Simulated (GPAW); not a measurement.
**2H-CrTe2 monolayer: work function by functional and basis**

Aim: the work function of both faces of 2H-CrTe2 monolayer, and its spread over functionals and bases. Where a layer proves gapped, the work function hangs on where the smearing puts the Fermi level, and the band edges take its place.

Method: GPAW, PAW setups; layer in a repeated cell with vacuum, relaxation of atoms and in-plane cell, in the first sound run; inputs show where later runs differ, in GPAW 26.7.0.

## (1) Set-up

The cell holds 3 atoms: 2 Te and 1 Cr. Its edges and angles: a = 3.690 Å, b = 3.690 Å, c = 19.155 Å, α = 90.0°, β = 90.0°, γ = 120.0°. Vacuum lies along c.

## (2) Relaxation

The atoms are relaxed first, since the surface dipole, and with it the work function, follows the positions of the outer layers.

The input, run.py:

```python
import json
import numpy as np
from ase import Atoms
from ase.filters import FrechetCellFilter
from ase.optimize import BFGS
from gpaw import GPAW, PW

slab = Atoms(
    ['Te', 'Cr', 'Te'],
    positions=[
        [-0.00000, 2.13042, 8.00000],
        [0.00000, 0.00000, 9.57769],
        [-0.00000, 2.13042, 11.15538]],
    cell=[[3.69, 0.0, 0.0], [-1.845, 3.19563, 0.0], [0.0, 0.0, 19.1554]],
    pbc=[True, True, True])

slab.calc = GPAW(mode=PW(600), xc='PBE', kpts={'size': (9, 9, 1), 'gamma': True},
                 occupations={'name': 'fermi-dirac', 'width': 0.05}, nbands='160%',
                 convergence={'density': 1e-05}, maxiter=200,
                 symmetry={'tolerance': 1e-3}, txt='slab.txt')
result = {}
# The in-plane cell is free; stress needs a cell that repeats along all three vectors
path = []
opt = BFGS(FrechetCellFilter(slab, mask=[1, 1, 0, 0, 0, 1]), maxstep=0.2)
opt.attach(lambda: path.append((slab.get_potential_energy(), slab.positions.tolist(), slab.get_forces().tolist())))
result['relaxed'] = bool(opt.run(fmax=0.02, steps=45))
result['path'] = path
result['cell'] = slab.cell.tolist()
print('in-plane lattice', slab.cell.cellpar().round(4)[[0, 1, 5]])
energy = slab.get_potential_energy()
fermi = slab.calc.get_fermi_level()
v = slab.calc.get_electrostatic_potential().mean((0, 1)) - fermi
n = slab.calc.get_pseudo_density().mean((0, 1))
L = slab.cell[2, 2]
z = np.arange(len(v)) * L / len(v)
low, high = slab.positions[:, 2].min(), slab.positions[:, 2].max()
below, above = np.interp([low - 5.8, high + 5.8], z, v)
slopes = [np.interp(x, z, np.gradient(v, z)) for x in (low - 5.8, high + 5.8)]
eps = np.array([[slab.calc.get_eigenvalues(k, s) for k in range(len(slab.calc.get_ibz_k_points()))]
                for s in range(slab.calc.get_number_of_spins())]) - fermi
top, bottom = eps[eps < 0].max(), eps[eps > 0].min()
dipole = slab.get_dipole_moment()[2]
print(f'energy {energy:.4f} eV, Fermi level {fermi:.4f} eV, dipole {dipole:.5f} e A')
print(f'potential 5.8 A off the faces, from the Fermi level: lower {below:.4f} eV, upper {above:.4f} eV')
print(f'slope of the potential there: lower {slopes[0]:.5f}, upper {slopes[1]:.5f} eV/A')
print(f'nearest levels on the mesh: {top:.4f} and {bottom:.4f} eV')
print('magnetic moment', round(slab.get_magnetic_moment(), 3))
result.update(energy=energy, fermi=fermi, dipole=dipole, below=below, above=above, slopes=slopes, edges=[top, bottom],
              z=z.tolist(), v=v.tolist(), n=n.tolist(), positions=slab.positions.tolist(),
              forces=slab.get_forces(apply_constraint=False).tolist(), moments=slab.get_magnetic_moments().tolist())
json.dump(result, open('result.json', 'w'))
```

Command:

```bash
$ OMP_NUM_THREADS=1 OPENBLAS_NUM_THREADS=1 python run.py
```

Output:

```text
Step          Energy          fmax
BFGS:    0      -15.845128        0.878419
BFGS:    1      -15.886406        0.852522
BFGS:    2      -16.109750        0.390925
BFGS:    3      -16.116626        0.240950
BFGS:    4      -16.120798        0.158481
BFGS:    5      -16.123090        0.048337
BFGS:    6      -16.123235        0.009176
in-plane lattice [  3.4714   3.4714 120.    ]
energy -16.1231 eV, Fermi level -0.2083 eV, dipole -0.00064 e A
potential 5.8 A off the faces, from the Fermi level: lower 4.5756 eV, upper 4.5764 eV
slope of the potential there: lower -0.00014, upper -0.00026 eV/A
nearest levels on the mesh: -0.2644 and 0.2614 eV
magnetic moment 0.0
```

It took 93 s on 1 thread of INTEL XEON PLATINUM 8581C at 2.30GHz (Emerald Rapids), shared host; peak memory 0.38 GiB.

This run has no spin polarisation, although Cr can carry a moment.

This step gave:

```yaml
dipole_along_the_normal: -6.43e-4 e·Å
levels_nearest_the_fermi_level_on_the_mesh: -0.2644, 0.2614 eV from the Fermi level
```

The electrostatic potential energy of an electron (without an applied field's), less the Fermi level, planar mean by z:

```
z (Å)  electrostatic potential energy of an electron (without an applied field's), less the Fermi level, planar mean (eV)
  0.0                                                                                                                4.58
  0.5                                                                                                                4.58
  1.0                                                                                                                4.58
  1.5                                                                                                                4.58
  2.0                                                                                                                4.58
  2.5                                                                                                                4.58
  3.0                                                                                                                4.58
  3.5                                                                                                                4.58
  4.0                                                                                                                4.57
  4.5                                                                                                                4.57
  5.0                                                                                                                4.55
  5.5                                                                                                                4.48
  6.0                                                                                                                4.19
  6.5                                                                                                                3.06
  7.0                                                                                                               -1.30
  7.5                                                                                                               -14.0
  8.0                                                                                                               -20.7
  8.5                                                                                                               -7.61
  9.0                                                                                                               -4.89
  9.5                                                                                                               -11.4
 10.0                                                                                                               -6.77
 10.5                                                                                                               -5.12
 11.0                                                                                                               -17.1
 11.5                                                                                                               -18.7
 12.0                                                                                                               -4.17
 12.5                                                                                                                2.24
 13.0                                                                                                                3.99
 13.5                                                                                                                4.43
 14.0                                                                                                                4.54
 14.5                                                                                                                4.57
 15.0                                                                                                                4.57
 15.5                                                                                                                4.58
 16.0                                                                                                                4.58
 16.5                                                                                                                4.58
 17.0                                                                                                                4.58
 17.5                                                                                                                4.58
 18.0                                                                                                                4.58
 18.5                                                                                                                4.58
 19.0                                                                                                                4.58
```

The pseudo valence density, planar mean oscillates, so the rows of the table below give means over windows of 1.11 Å about each position, cut where the curve ends. Its maxima inside the range that stand out by 2 % of the span (Å: e/Å³): 7.4: 0.309, 8.4: 0.371, 9.6: 0.478, 10.8: 0.371, 11.8: 0.309. Its minima: 7.9: 0.107, 8.9: 0.333, 10.3: 0.333, 11.3: 0.107.

Pseudo valence density, planar mean against z; means over each step:

z (Å), pseudo valence density, planar mean (e/Å³) and a bar:
```
     2.77      0.000 
     3.88      0.000 
     4.99      0.002 
     6.10      0.031 ##
     7.21      0.216 ################
     8.32      0.284 #####################
     9.43      0.402 ##############################
    10.54      0.335 #########################
    11.65      0.217 ################
    12.76      0.065 #####
    13.87      0.003 
    14.98      0.000 
    16.09      0.000
```

The relaxation lowered the energy of the cell by 0.283 eV (energies extrapolated to zero smearing; the optimiser's log prints free energies). The largest force left on a free atom is 0.0092 eV/Å.

## (3) Plane waves, PBE

With the geometry fixed, the planar mean of the potential gives the vacuum level on each side.

This step: GPAW, PAW setups; slab in vacuum (GPAW 26.7.0).

The cell differs from the one that the last finished run ended in (c 19.155 → 19.410 Å).

Edit run.py of step 2 so:

```diff
@@ -3,4 +3,2 @@
 from ase import Atoms
-from ase.filters import FrechetCellFilter
-from ase.optimize import BFGS
 from gpaw import GPAW, PW
@@ -10,21 +8,14 @@
     positions=[
-        [-0.00000, 2.13042, 8.00000],
-        [0.00000, 0.00000, 9.57769],
-        [-0.00000, 2.13042, 11.15538]],
-    cell=[[3.69, 0.0, 0.0], [-1.845, 3.19563, 0.0], [0.0, 0.0, 19.1554]],
-    pbc=[True, True, True])
+        [-0.00000, 2.00418, 8.00000],
+        [-0.00000, 0.00000, 9.70527],
+        [-0.00000, 2.00418, 11.41055]],
+    cell=[[3.47135, 0.0, 0.0], [-1.73568, 3.00628, 0.0], [0.0, 0.0, 19.4105]],
+    pbc=[True, True, False])
 
-slab.calc = GPAW(mode=PW(600), xc='PBE', kpts={'size': (9, 9, 1), 'gamma': True},
+slab.calc = GPAW(mode=PW(400), xc='PBE', kpts={'size': (9, 9, 1), 'gamma': True},
                  occupations={'name': 'fermi-dirac', 'width': 0.05}, nbands='160%',
                  convergence={'density': 1e-05}, maxiter=200,
+                 poissonsolver={'dipolelayer': 'xy'},
                  symmetry={'tolerance': 1e-3}, txt='slab.txt')
 result = {}
-# The in-plane cell is free; stress needs a cell that repeats along all three vectors
-path = []
-opt = BFGS(FrechetCellFilter(slab, mask=[1, 1, 0, 0, 0, 1]), maxstep=0.2)
-opt.attach(lambda: path.append((slab.get_potential_energy(), slab.positions.tolist(), slab.get_forces().tolist())))
-result['relaxed'] = bool(opt.run(fmax=0.02, steps=45))
-result['path'] = path
-result['cell'] = slab.cell.tolist()
-print('in-plane lattice', slab.cell.cellpar().round(4)[[0, 1, 5]])
 energy = slab.get_potential_energy()
```

Output:

```text
energy -16.0672 eV, Fermi level -0.2639 eV, dipole 0.00005 e A
potential 5.8 A off the faces, from the Fermi level: lower 4.5795 eV, upper 4.5704 eV
slope of the potential there: lower 0.00006, upper -0.00006 eV/A
nearest levels on the mesh: -0.2641 and 0.2612 eV
magnetic moment 0.0
```

It took 12 s on 1 thread; peak memory 0.18 GiB.

This step gave:

- dipole along the normal: 5.07e-5 e·Å
- levels nearest the Fermi level on the mesh: -0.2641, 0.2612 eV from the Fermi level
- upper work function: 4.570 eV
- lower work function: 4.580 eV
- upper ionisation energy: 4.835 eV

Electrostatic potential energy of an electron (without an applied field's), less the Fermi level, planar mean against z:

z (Å), electrostatic potential energy of an electron (without an applied field's), less the Fermi level, planar mean (eV) and a bar from the least value:
```
        0        4.6 ##############################
        1        4.6 ##############################
        2        4.6 ##############################
        3        4.6 ##############################
        4        4.6 ##############################
        5        4.6 ##############################
        6        4.3 ##############################
        7        0.4 #########################
        8      -21.8 
        9       -4.2 ####################
       10       -8.8 ###############
       11      -13.3 ##########
       12       -7.3 ################
       13        3.7 #############################
       14        4.5 ##############################
       15        4.6 ##############################
       16        4.6 ##############################
       17        4.6 ##############################
       18        4.6 ##############################
       19        4.6 ##############################
```

Pseudo valence density, planar mean against z:

```
z (Å)  pseudo valence density, planar mean (e/Å³)
 0.00                                      1.7e-6
 0.65                                     -1.6e-6
 1.29                                      1.7e-6
 1.94                                     -1.4e-6
 2.59                                      2.7e-6
 3.24                                      4.6e-6
 3.88                                      3.6e-5
 4.53                                      2.0e-4
 5.39                                     0.00209
 6.04                                      0.0126
 6.69                                      0.0730
 7.33                                       0.282
 7.98                                       0.106
 8.63                                       0.375
 9.27                                       0.353
 9.92                                       0.425
10.57                                       0.349
11.21                                       0.200
11.86                                       0.303
12.51                                       0.124
13.16                                      0.0230
13.80                                     0.00379
14.67                                      3.6e-4
15.31                                      6.0e-5
15.96                                      1.2e-5
16.61                                           0
17.25                                      2.0e-6
17.90                                     -1.5e-6
18.55                                      1.7e-6
19.19                                     -1.6e-6
```

The layer is gapped, so the Fermi level lies somewhere inside the gap, set by smearing and numerics, and these work functions are no property of the material; the band edges below the vacuum level are. The potential is flat to 6.0e-5 eV/Å where it is read, so the vacuum is wide enough.

## (4) Self-consistent run: xc = "LDA"

The same geometry under LDA, to see how far the functional moves the levels against the vacuum.

Edit run.py of step 3 so:

```diff
@@ -14,3 +14,3 @@
 
-slab.calc = GPAW(mode=PW(400), xc='PBE', kpts={'size': (9, 9, 1), 'gamma': True},
+slab.calc = GPAW(mode=PW(400), xc='LDA', kpts={'size': (9, 9, 1), 'gamma': True},
                  occupations={'name': 'fermi-dirac', 'width': 0.05}, nbands='160%',
```

Output:

```text
energy -18.4276 eV, Fermi level -0.5641 eV, dipole 0.00005 e A
potential 5.8 A off the faces, from the Fermi level: lower 4.8616 eV, upper 4.8525 eV
slope of the potential there: lower 0.00007, upper -0.00007 eV/A
nearest levels on the mesh: -0.2628 and 0.2586 eV
magnetic moment 0.0
```

The job ended after 17 s (1 thread; peak memory 0.18 GiB).

This step gave:

| Property | Result |
| --- | --- |
| dipole along the normal | 4.64e-5 e·Å |
| levels nearest the Fermi level on the mesh | -0.2628, 0.2586 eV from the Fermi level |
| upper work function | 4.852 eV |
| lower work function | 4.862 eV |
| upper ionisation energy | 5.115 eV |

Table of electrostatic potential energy of an electron (without an applied field's), less the Fermi level, planar mean by z:

z (Å), electrostatic potential energy of an electron (without an applied field's), less the Fermi level, planar mean (eV) and a bar from the least value:
```
      0.0        4.9 ##############################
      0.5        4.9 ##############################
      1.0        4.9 ##############################
      1.5        4.9 ##############################
      2.0        4.9 ##############################
      2.5        4.9 ##############################
      3.0        4.9 ##############################
      3.5        4.9 ##############################
      4.0        4.9 ##############################
      4.5        4.9 ##############################
      5.0        4.8 ##############################
      5.5        4.8 ##############################
      6.0        4.6 ##############################
      6.5        3.8 #############################
      7.0        0.7 #########################
      7.5       -9.6 ##############
      8.0      -21.5 
      8.5      -10.3 #############
      9.0       -3.9 ####################
      9.5       -9.8 #############
     10.0       -8.5 ###############
     10.5       -3.9 ####################
     11.0      -12.9 ##########
     11.5      -20.8 #
     12.0       -7.0 ################
     12.5        1.6 ##########################
     13.0        4.0 #############################
     13.5        4.6 ##############################
     14.0        4.8 ##############################
     14.5        4.8 ##############################
     15.0        4.8 ##############################
     15.5        4.9 ##############################
     16.0        4.9 ##############################
     16.5        4.9 ##############################
     17.0        4.9 ##############################
     17.5        4.9 ##############################
     18.0        4.9 ##############################
     18.5        4.9 ##############################
     19.0        4.9 ##############################
```

The pseudo valence density, planar mean by z:

```
z (Å)  pseudo valence density, planar mean (e/Å³)
 0.00                                      1.8e-6
 0.65                                     -1.7e-6
 1.29                                      1.8e-6
 1.94                                     -1.4e-6
 2.59                                      2.5e-6
 3.24                                      3.7e-6
 3.88                                      3.2e-5
 4.53                                      1.8e-4
 5.39                                     0.00207
 6.04                                      0.0127
 6.69                                      0.0724
 7.33                                       0.283
 7.98                                       0.104
 8.63                                       0.377
 9.27                                       0.353
 9.92                                       0.424
10.57                                       0.349
11.21                                       0.199
11.86                                       0.305
12.51                                       0.124
13.16                                      0.0230
13.80                                     0.00379
14.67                                      3.4e-4
15.31                                      5.4e-5
15.96                                      1.1e-5
16.61                                           0
17.25                                      2.0e-6
17.90                                     -1.6e-6
18.55                                      1.8e-6
19.19                                     -1.7e-6
```

Force by atom:

```
atom  x (eV/Å)  y (eV/Å)  z (eV/Å)   size
 Te1     0.000     0.000     0.678  0.678
 Cr2     0.000     0.000     0.000  0.000
 Te3     0.000     0.000    -0.678  0.678
```

The highest filled level lies 0.263 eV under the Fermi level, so the ionisation energy from the upper face is 4.852 + 0.263 = 5.115 eV, against 4.835 eV in the base run.

(Part 1 of 3 ends here.)

[Logs are printed without paths, hosts, clocks, repeated set-up lines and the standing remarks that a program may print on its own settings, such as how far it seeks lower states.]

[Hosts, paths, dates, database ids (printed as entryN), source tags and the programs' standing remarks are cut or masked in the printed files.]
